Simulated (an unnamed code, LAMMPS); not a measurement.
# Molecular dynamics of 42In2O3-58Na2O (mol %) with crystalline order left by the classical run (100 atoms), part 2 of 3

How do the atoms of 42In2O3-58Na2O (mol %) with crystalline order left by the classical run (100 atoms) move, and what local order do they keep?

unnamed code; Kohn-Sham DFT, PBEsol, PAW (set soft_2), plane waves.

The cell: 22 In, 30 Na and 48 O. The quench rate of 20 K/ps far exceeds what a furnace or splat quench reaches. The network of bonds at the start is that of the classical potential that made the cell. Only the Γ point is sampled, in a cell whose shortest periodic width is 11 Å.

So far. Step 3 (Single point at the start): Neighbours are counted within 3.09 Å (O-Na), 2.73 Å (O-In).

### Step 4. Dynamics started at 400 K

Without a thermostat the total energy must stay constant, which tests forces and time step. The time step is 1.0 fs.

File input.yaml:

```yaml
crystal:
  lattice:
    - [10.88246, 0.0, 0.0]
    - [0.0, 10.88246, 0.0]
    - [0.0, 0.0, 10.88246]
  atoms:
    [... the 100 atom lines of step 3 ...]
kpoints:
  mp_grid: { grid: [1, 1, 1] }
hamiltonian:
  xc: pbesol
scf:
  occupations: { method: fermi_dirac, width: 0.05 }
output:
  forces: true
  stress: true
md:
  timestep: 1.0
  n_steps: 104
  ensemble: nve
  temperature: 400
  initial_velocities: maxwell_boltzmann
  seed: 9800
```

The run is started by

```console
dft run input.yaml --threads 4 --pin off --max-ram 8192MiB --backend cpu --events-out ev --progress --plain --runs-dir out
```

Numbers of over 12 decimals in the logs are rounded to 6 here.

The program printed:

```text
Warning: md: disabling space-group detection — thermal motion breaks the input geometry's symmetry, so no spatial operation reduces the k-mesh or symmetrises the density; time reversal is kept, so that k and −k are solved as one point where they differ and the mesh holds both, and exact exchange and, on two spinor components, a DFT+U term hold to it where the run has them: [...]
Warning: output.stress: scf.convergence.dr2_threshold = 1e-7 eV (the SCF's general default) is looser than the 1e-8 eV advised for a printed stress (1e-10 eV for each atom of the cell: 100). What an SCF threshold leaves in a stress goes as its square root, and in the free energy as the threshold itself, and one threshold admits the most on a small cell: [...]
[...]
Crystal: 100 atoms, lattice volume = 1288.787 Å³
Basis set: ecut = 420 eV, 25269 PW (Γ), exchange–correlation on 150×150×150 points (8 copies of the dense FFT grid, shifted against one another)
Bands: 522, of which v1, the nominal top of the filled ones, is band 422 counted from 1 (421 counted from 0)
Symmetry: 1 space group operations
k-points: 1
[...]
SCF iter   1: F=—  HF=-192778.949980 eV  |F-HF|=—  |Δ(HF+E_count)|=         —  Δρ=1.42e-2  dr2=2.22e0  ethr=1.77e-3  ⟨swp⟩=6.0  Hψ=2101  notcnv=0  defer=25
[...]
SCF iter  10: F=-192778.331332 eV  HF=-192778.331332 eV  |F-HF|=2.75e-8  |Δ(HF+E_count)|=   1.25e-7  Δρ=1.98e-6  dr2=6.40e-8  ethr=1.18e-11  ⟨swp⟩=3.0  Hψ=1370  notcnv=0
SCF 1 converged in 10 iterations: F = -192778.331332 eV  dr2 = 6.40e-8
[...]
md step     0: t =     0.00 fs  T =   400.0 K  F+E_penalty+E_count = -192778.33133159 eV  E_kin = 5.118696 eV  conserved = -192773.21263563 eV  P_inst = 1.7966 GPa  (10 SCF iters)
[... from here on, the SCF cycles and remarks between the steps are left out ...]
md step     1: t =     1.00 fs  T =   402.9 K  F+E_penalty+E_count = -192778.36798864 eV  E_kin = 5.155316 eV  conserved = -192773.21267304 eV  P_inst = 1.7476 GPa  (8 SCF iters)
md step     2: t =     2.00 fs  T =   404.3 K  F+E_penalty+E_count = -192778.38631919 eV  E_kin = 5.173640 eV  conserved = -192773.21267890 eV  P_inst = 1.6968 GPa  (8 SCF iters)
md step     3: t =     3.00 fs  T =   404.3 K  F+E_penalty+E_count = -192778.38608803 eV  E_kin = 5.173431 eV  conserved = -192773.21265686 eV  P_inst = 1.6445 GPa  (8 SCF iters)
md step     4: t =     4.00 fs  T =   402.8 K  F+E_penalty+E_count = -192778.36751407 eV  E_kin = 5.154905 eV  conserved = -192773.21260912 eV  P_inst = 1.5909 GPa  (8 SCF iters)
md step     5: t =     5.00 fs  T =   400.0 K  F+E_penalty+E_count = -192778.33123668 eV  E_kin = 5.118698 eV  conserved = -192773.21253860 eV  P_inst = 1.5362 GPa  (3 SCF iters)
md step     6: t =     6.00 fs  T =   395.9 K  F+E_penalty+E_count = -192778.27827039 eV  E_kin = 5.065820 eV  conserved = -192773.21245056 eV  P_inst = 1.4804 GPa  (3 SCF iters)
md step     7: t =     7.00 fs  T =   390.5 K  F+E_penalty+E_count = -192778.20995101 eV  E_kin = 4.997602 eV  conserved = -192773.21234853 eV  P_inst = 1.4236 GPa  (2 SCF iters)
md step     8: t =     8.00 fs  T =   384.1 K  F+E_penalty+E_count = -192778.12787566 eV  E_kin = 4.915641 eV  conserved = -192773.21223497 eV  P_inst = 1.3657 GPa  (3 SCF iters)
md step     9: t =     9.00 fs  T =   376.8 K  F+E_penalty+E_count = -192778.03384005 eV  E_kin = 4.821726 eV  conserved = -192773.21211401 eV  P_inst = 1.3067 GPa  (3 SCF iters)
md step    10: t =    10.00 fs  T =   368.7 K  F+E_penalty+E_count = -192777.92977655 eV  E_kin = 4.717790 eV  conserved = -192773.21198645 eV  P_inst = 1.2465 GPa  (8 SCF iters)
md step    11: t =    11.00 fs  T =   359.9 K  F+E_penalty+E_count = -192777.81769533 eV  E_kin = 4.605840 eV  conserved = -192773.21185556 eV  P_inst = 1.1851 GPa  (3 SCF iters)
md step    12: t =    12.00 fs  T =   350.7 K  F+E_penalty+E_count = -192777.69963178 eV  E_kin = 4.487903 eV  conserved = -192773.21172833 eV  P_inst = 1.1225 GPa  (3 SCF iters)
md step    13: t =    13.00 fs  T =   341.2 K  F+E_penalty+E_count = -192777.57760204 eV  E_kin = 4.365995 eV  conserved = -192773.21160669 eV  P_inst = 1.0589 GPa  (3 SCF iters)
md step    14: t =    14.00 fs  T =   331.5 K  F+E_penalty+E_count = -192777.45356755 eV  E_kin = 4.242078 eV  conserved = -192773.21148999 eV  P_inst = 0.9942 GPa  (2 SCF iters)
md step    15: t =    15.00 fs  T =   321.8 K  F+E_penalty+E_count = -192777.32940924 eV  E_kin = 4.118030 eV  conserved = -192773.21137954 eV  P_inst = 0.9287 GPa  (3 SCF iters)
md step    16: t =    16.00 fs  T =   312.2 K  F+E_penalty+E_count = -192777.20691052 eV  E_kin = 3.995635 eV  conserved = -192773.21127583 eV  P_inst = 0.8627 GPa  (2 SCF iters)
md step    17: t =    17.00 fs  T =   302.9 K  F+E_penalty+E_count = -192777.08774742 eV  E_kin = 3.876569 eV  conserved = -192773.21117887 eV  P_inst = 0.7966 GPa  (3 SCF iters)
md step    18: t =    18.00 fs  T =   294.0 K  F+E_penalty+E_count = -192776.97348377 eV  E_kin = 3.762395 eV  conserved = -192773.21108863 eV  P_inst = 0.7308 GPa  (2 SCF iters)
md step    19: t =    19.00 fs  T =   285.6 K  F+E_penalty+E_count = -192776.86556873 eV  E_kin = 3.654564 eV  conserved = -192773.21100505 eV  P_inst = 0.6658 GPa  (2 SCF iters)
md step    20: t =    20.00 fs  T =   277.8 K  F+E_penalty+E_count = -192776.76533419 eV  E_kin = 3.554407 eV  conserved = -192773.21092726 eV  P_inst = 0.6024 GPa  (8 SCF iters)
md step    21: t =    21.00 fs  T =   270.6 K  F+E_penalty+E_count = -192776.67398939 eV  E_kin = 3.463132 eV  conserved = -192773.21085737 eV  P_inst = 0.5410 GPa  (4 SCF iters)
md step    22: t =    22.00 fs  T =   264.3 K  F+E_penalty+E_count = -192776.59261252 eV  E_kin = 3.381815 eV  conserved = -192773.21079763 eV  P_inst = 0.4824 GPa  (2 SCF iters)
md step    23: t =    23.00 fs  T =   258.8 K  F+E_penalty+E_count = -192776.52213753 eV  E_kin = 3.311390 eV  conserved = -192773.21074757 eV  P_inst = 0.4274 GPa  (4 SCF iters)
[...]
md step    97: t =    97.00 fs  T =   314.7 K  F+E_penalty+E_count = -192777.23848399 eV  E_kin = 4.027472 eV  conserved = -192773.21101237 eV  P_inst = 1.3034 GPa  (3 SCF iters)
md step    98: t =    98.00 fs  T =   311.8 K  F+E_penalty+E_count = -192777.20159895 eV  E_kin = 3.990616 eV  conserved = -192773.21098341 eV  P_inst = 1.2855 GPa  (2 SCF iters)
md step    99: t =    99.00 fs  T =   309.4 K  F+E_penalty+E_count = -192777.17013915 eV  E_kin = 3.959170 eV  conserved = -192773.21096898 eV  P_inst = 1.2772 GPa  (3 SCF iters)
md step   100: t =   100.00 fs  T =   307.4 K  F+E_penalty+E_count = -192777.14432365 eV  E_kin = 3.933355 eV  conserved = -192773.21096826 eV  P_inst = 1.2783 GPa  (8 SCF iters)
md step   101: t =   101.00 fs  T =   305.8 K  F+E_penalty+E_count = -192777.12414525 eV  E_kin = 3.913164 eV  conserved = -192773.21098148 eV  P_inst = 1.2889 GPa  (4 SCF iters)
md step   102: t =   102.00 fs  T =   304.6 K  F+E_penalty+E_count = -192777.10937924 eV  E_kin = 3.898370 eV  conserved = -192773.21100892 eV  P_inst = 1.3088 GPa  (3 SCF iters)
md step   103: t =   103.00 fs  T =   303.9 K  F+E_penalty+E_count = -192777.09959870 eV  E_kin = 3.888551 eV  conserved = -192773.21104749 eV  P_inst = 1.3378 GPa  (3 SCF iters)
md step   104: t =   104.00 fs  T =   303.4 K  F+E_penalty+E_count = -192777.09419691 eV  E_kin = 3.883102 eV  conserved = -192773.21109467 eV  P_inst = 1.3757 GPa  (8 SCF iters)
SCF converged after 8 iterations
Free energy (F): -192777.094197 eV
[...]
Internal energy: -192777.093385 eV  (E = F + TS)
E sigma→0 (E₀):  -192777.093791 eV
Entropy (-TS):   -0.000812 eV (-0.008 meV/atom)
Fermi energy:    7.458128 eV
[...]
--- Forces (eV/Å), atoms counted from 1 ---
  atom   1  In    -0.55963981     0.78242603    -0.73150070
  atom   2  In    -0.37296751     0.01946658     0.95316613
  atom   3  In     0.46098315    -0.42933847    -0.74501282
  atom   4  In     0.60062189     0.39601234    -0.67380778
  atom   5  In    -0.61897423     0.57666667    -0.41770816
  atom   6  In    -0.58586941     0.17297877    -0.24303902
  atom   7  In    -0.23340948     0.04238579     0.63187469
  atom   8  In    -1.37448015    -0.52678649     0.02811595
  atom   9  In    -0.05726445     0.54001990    -0.27655852
  atom  10  In     0.22689970     0.81517149     1.37494479
  atom  11  In     0.24177309    -0.54462032    -0.42978637
  atom  12  In    -0.09698086     0.40100885     0.76779562
  atom  13  In     0.51441481    -0.22290196    -0.51658570
  atom  14  In    -0.18323785    -0.10602238    -0.67968441
[...]
atom  99  O      0.07065563     0.11175440     1.22507329
  atom 100  O     -0.30165882     1.02469381     0.68953612
  max |Σ_I F_I| component: 3.18e-5 eV/Å
--- Stress (GPa, compression-positive) ---
        3.488804      -1.938677       5.550688
       -1.938677       0.829550      -1.251542
        5.550688      -1.251542      -1.166561
  P = ⅓ Tr σ = 1.0506 GPa (10.506 kbar)
--- MD trajectory: 104 steps, t = 0.0 → 104.0 fs ---
  final state: T = 303.4 K   F+E_penalty+E_count = -192777.09419691 eV   E_kin = 3.883102 eV
  conserved energy: peak-to-peak 2.023e-3 eV (2.023e-5 eV/atom) over 104.0 fs
```

Wall time 14 min (4 threads of Intel Xeon 6975P-C (Granite Rapids), shared host); peak memory 2.3 GiB; 51 min of CPU time.

The program notes that the SCF threshold is loose for the stress and it switched symmetry off.

The trajectory, sampled:

```csv
time (fs),T (K),potential (meV/atom),conserved (meV/atom)
0.0,400,0.0,0.00
7.0,391,1.2,0.00
14.0,331,8.8,0.01
21.0,271,16.6,0.02
28.0,246,19.8,0.02
35.0,265,17.3,0.01
42.0,302,12.5,0.01
49.0,322,9.9,0.00
55.0,311,11.4,0.01
62.0,281,15.3,0.02
69.0,284,14.9,0.02
76.0,327,9.3,0.01
83.0,355,5.7,0.00
90.0,342,7.5,0.01
97.0,315,10.9,0.02
104.0,303,12.4,0.02
```

Mean square displacement from the first frame to the last: In 0.023 Å², Na 0.12 Å², O 0.045 Å².

Mean square displacement against time lag:

```
time lag (fs)  In (Å²)  Na (Å²)   O (Å²)
          1.0   5.9e-6   3.9e-5   4.7e-5
          3.0   5.3e-5   3.5e-4   4.2e-4
          5.0   1.5e-4   9.6e-4  0.00116
          7.0   2.8e-4  0.00186  0.00225
          9.0   4.7e-4  0.00306  0.00366
         11.0   6.9e-4  0.00453  0.00534
         13.0   9.5e-4  0.00625  0.00727
         15.0  0.00125  0.00823  0.00940
         18.0  0.00177   0.0116   0.0128
         20.0  0.00216   0.0141   0.0152
         22.0  0.00257   0.0168   0.0177
         24.0  0.00302   0.0196   0.0201
         26.0  0.00349   0.0225   0.0224
         28.0  0.00398   0.0256   0.0246
         30.0  0.00449   0.0288   0.0267
         32.0  0.00502   0.0320   0.0286
         35.0  0.00584   0.0369   0.0311
         37.0  0.00640   0.0401   0.0325
         39.0  0.00697   0.0434   0.0337
         41.0  0.00754   0.0467   0.0348
         43.0  0.00813   0.0499   0.0356
         45.0  0.00871   0.0531   0.0363
         47.0  0.00929   0.0563   0.0369
         49.0  0.00987   0.0593   0.0373
         52.0   0.0107   0.0638   0.0378
```

Over the second half of 104 fs the temperature averages 315 K with swings of 25 K r.m.s. The conserved energy stays within 0.020 meV/atom, peak to peak. From first frame to last Na has the largest mean square displacement, 0.12 Å² at the end; the farthest move is 0.85 Å. The mean temperature of 315 K lies well off the 400 K of the input: without a thermostat, part of the starting kinetic energy flows into potential energy (about half from a start near a minimum). The count of bonds goes from 288 in the first frame to 286 in the last, by one set of cutoffs: 7 pairs passed out of them and 5 came within. The run spans 0.10 ps, too short for its means to be equilibrium values.

### Step 5. Local order late in the run

The g(r) is a mean over the second half; what follows it is taken at the last frame.

Bonds before and after, by the cutoffs listed below:

```csv
pair,bonds before,bonds after,mean before (Å),mean after (Å),spread before (Å),spread after (Å)
O-Na,164,162,2.496,2.432,0.201,0.225
O-In,124,124,2.182,2.224,0.076,0.126
```

Density 5.13 g/cm³, 12.89 Å³ an atom.

Mean of 15 frames. Pair distribution functions g(r), in bins of 0.2 Å:

```
r (Å)  total   O-O  O-Na  O-In  Na-Na  Na-In  In-In
 1.90   0.01  0.00  0.00  0.05   0.00   0.00   0.00
 2.10   1.99  0.00  1.53  7.34   0.00   0.00   0.00
 2.30   2.09  0.00  4.11  4.29   0.05   0.00   0.00
 2.50   0.95  0.00  2.50  0.68   0.97   0.00   0.00
 2.70   0.55  0.29  1.13  0.08   1.12   0.27   0.00
 2.90   0.97  1.92  0.40  0.07   2.00   1.60   0.11
 3.10   1.48  3.16  0.27  0.11   1.88   2.99   1.77
 3.30   1.58  2.63  0.30  0.11   1.98   3.42   4.73
 3.50   0.86  1.36  0.39  0.12   0.74   1.86   1.98
 3.70   0.72  0.73  0.89  0.47   0.65   0.80   0.61
 3.90   0.78  0.33  1.10  1.11   0.78   0.54   0.22
 4.10   0.85  0.66  0.97  1.24   0.54   0.61   0.50
 4.30   0.86  1.04  0.76  0.82   0.81   0.93   0.79
 4.50   0.79  0.82  0.72  0.74   1.16   0.57   1.17
 4.70   0.96  0.56  1.33  1.36   0.96   0.50   0.24
 4.90   1.27  0.47  1.98  2.14   0.61   0.52   0.29
 5.10   1.22  0.53  1.58  2.23   0.58   0.81   0.36
 5.30   1.19  1.15  1.34  1.40   0.86   0.99   0.87
```

Bonds by pair of elements; cutoffs follow the first minimum of g(r), held within bounds set by covalent radii, and pairs that aren't listed don't count as bonded:

```csv
pair A-B,cutoff (Å),bonds,mean length (Å),spread (Å),shortest (Å),B about A,A about B
O-Na,3.09,162,2.43,0.225,2.07,3.38,5.4
O-In,2.73,124,2.22,0.126,2.02,2.58,5.64
```

How many atoms have how many bonded neighbours:

```
element  mean  4   5   6  7  8
     In  5.64  1   6  15  0  0
     Na   5.4  1  18   9  2  0
      O  5.96  0  11  29  7  1
```

Bond angles, per cent of each kind in bins of 5°:

```csv
angle (°),In-O-Na,O-Na-O,O-In-O,Na-O-Na,In-O-In
50–55,0.0,0.0,0.0,0.4,0.0
55–60,0.0,0.0,0.0,3.1,0.0
60–65,0.0,0.6,0.0,6.1,0.0
65–70,1.1,1.7,0.0,4.4,0.0
70–75,4.0,4.7,0.7,9.6,0.0
75–80,5.9,7.7,4.8,10.0,0.0
80–85,11.4,15.2,13.1,11.4,1.7
85–90,15.4,12.7,21.6,8.3,8.7
90–95,19.7,8.5,15.5,4.8,29.6
95–100,11.2,9.9,13.4,3.5,23.5
100–105,5.6,4.4,6.5,3.1,7.0
105–110,2.4,4.4,2.4,3.9,4.3
110–115,1.1,3.6,1.0,1.8,0.0
115–120,1.6,1.7,0.3,2.2,1.7
120–125,1.3,2.2,0.3,3.1,0.0
125–130,0.5,2.5,0.3,2.2,0.0
130–135,0.8,1.4,0.7,2.2,1.7
135–140,0.8,1.9,0.0,3.1,1.7
140–145,1.3,1.7,0.3,2.6,0.9
145–150,0.8,1.9,0.3,0.9,0.0
150–155,2.1,1.9,0.7,0.9,0.9
155–160,1.9,3.3,1.0,1.8,1.7
160–165,2.4,2.2,2.4,3.1,7.0
165–170,3.5,2.5,4.5,3.1,3.5
170–175,4.0,2.8,6.9,3.5,5.2
175–180,1.3,0.8,3.1,1.3,0.9
```

Bond angles (no mean is given where the spread exceeds 20°):

| angle | count | mean (°) | spread (°) |
| --- | --- | --- | --- |
| In-O-Na | 376 | - | - |
| O-Na-O | 363 | - | - |
| O-In-O | 291 | - | - |
| Na-O-Na | 229 | - | - |
| In-O-In | 115 | - | - |

Bond length by coordination (bonds to H left out):

```
element  coordination  atoms  mean bond length (Å)
     In             4      1                  2.15
     In             5      6                  2.18
     In             6     15                  2.24
     Na             4      1                  2.32
     Na             5     18                  2.40
     Na             6      9                  2.46
     Na             7      2                  2.57
      O             5     11                  2.26
      O             6     29                  2.34
      O             7      7                  2.41
      O             8      1                  2.50
```

First main peaks of g(r), for some of the pairs, lie near 3.1 Å (O-O), 2.3 Å (O-Na), 2.2 Å (O-In), 3.3 Å (Na-In) and 3.3 Å (In-In). Counting bonds as in the table, 68 % of In atoms have 6, 60 % of Na atoms have 5 and 60 % of O atoms have 6 bonded neighbours.

[end of part 2 of 3]

[Logs are printed without paths, hosts, clocks, repeated set-up lines and the standing remarks that a program may print on its own settings, such as how far it seeks lower states.]

[Hosts, paths, dates, database ids (printed as entryN), source tags and the programs' standing remarks are cut or masked in the printed files.]
